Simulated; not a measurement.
A calculation gave this result for the electronic bands.

Method: plane-wave DFT, PBE-D3(BJ), built-in PAW. The program's warnings: xc potential rough in thin density. Semilocal functionals give gaps that are too small, and excitons are not included.

The electronic bands at the labelled points (eV, zero at the Fermi level of the run, which the smearing sets inside the gap):

| point | band 10 | band 11 | band 12 | band 13 | band 14 | band 15 | band 16 | band 17 |
| --- | --- | --- | --- | --- | --- | --- | --- | --- |
| Γ | -3.80 | -3.52 | -2.32 | -2.32 | 2.24 | 5.49 | 6.35 | 7.10 |
| halfway | -3.96 | -3.40 | -2.88 | -2.40 | 4.02 | 6.83 | 7.59 | 8.21 |
| M | -4.61 | -3.91 | -2.66 | -2.36 | 6.14 | 8.00 | 9.74 | 10.62 |
| halfway | -4.23 | -4.00 | -2.65 | -2.54 | 6.37 | 8.66 | 9.92 | 10.95 |
| K | -4.22 | -4.22 | -2.65 | -2.64 | 6.65 | 10.10 | 10.12 | 10.21 |
| halfway | -4.02 | -3.44 | -2.81 | -2.54 | 4.48 | 7.25 | 7.99 | 8.56 |
| Γ | -3.80 | -3.52 | -2.32 | -2.32 | 2.24 | 5.49 | 6.35 | 7.10 |

**Question.** Which of these systems is it?
A. In2Te2 monolayer
B. 1T-ZnF2 monolayer
C. 1T-HgI2 monolayer

The gap on the path is the highest to be expected among the choices. A larger difference of electronegativity makes bonds more ionic and tends to widen the gap: it is 2.3 in B and 0.3 in A. So it is B, 1T-ZnF2 monolayer. On this path the gap is direct, 4.56 eV, with the valence top at Γ and the conduction bottom at Γ. For the others the gap on the path is 1.62 eV (A) and 1.36 eV (C), against 4.56 eV here.

The cell holds 3 atoms: 2 F and 1 Zn. Its edges and angles: a = 3.159 Å, b = 3.159 Å, c = 19.972 Å, α = 90.0°, β = 90.0°, γ = 120.0°. Vacuum lies along c.

```xyz
3
Lattice="3.1593 0.0000 0.0000 -1.5797 2.7360 0.0000 0.0000 0.0000 19.9717" Properties=species:S:1:pos:R:3
F     1.5797    0.9120    9.0000
Zn    0.0000    0.0000    9.9859
F     0.0000    1.8240   10.9717
```

Wall times in the study that this comes from, which may hold more runs than are used here (PBE-D3(BJ), cutoff 420 eV), all on 2 threads of Intel Xeon at 2.70GHz, shared host:

| run | formula | atoms | k-mesh | runs | wall time |
| --- | --- | --- | --- | --- | --- |
| cell relaxation | HgI2 | 3 | 12×12×1 | 1 | 3.2 min |
| SCF, bands and DOS | HgI2 | 3 | 18×18×1 | 1 | 40 s |
| SCF and bands | HgI2 | 3 | 18×18×1 | 2 | 47 to 48 s each |
| cell relaxation | ZnF2 | 3 | 18×18×1 | 1 | 2.6 min |
| SCF, bands and DOS | ZnF2 | 3 | 24×24×1 | 1 | 15 s |
| SCF and bands | ZnF2 | 3 | 24×24×1 | 2 | 19 to 23 s each |
| cell relaxation | InTe | 4 | 12×12×1 | 1 | 4.4 min |
| SCF, bands and DOS | InTe | 4 | 12×12×1 | 1 | 38 s |
| SCF and bands | InTe | 4 | 12×12×1 | 2 | 26 to 40 s each |

[Logs are printed without paths, hosts, clocks, repeated set-up lines and the standing remarks that a program may print on its own settings, such as how far it seeks lower states.]

[Hosts, paths, dates, database ids (printed as entryN), source tags and the programs' standing remarks are cut or masked in the printed files.]

[Maps of the electrostatic potential energy from the program leave out the sawtooth potential of an applied field or a dipole correction, so their vacuum need not be flat; planar profiles and work functions include it.]
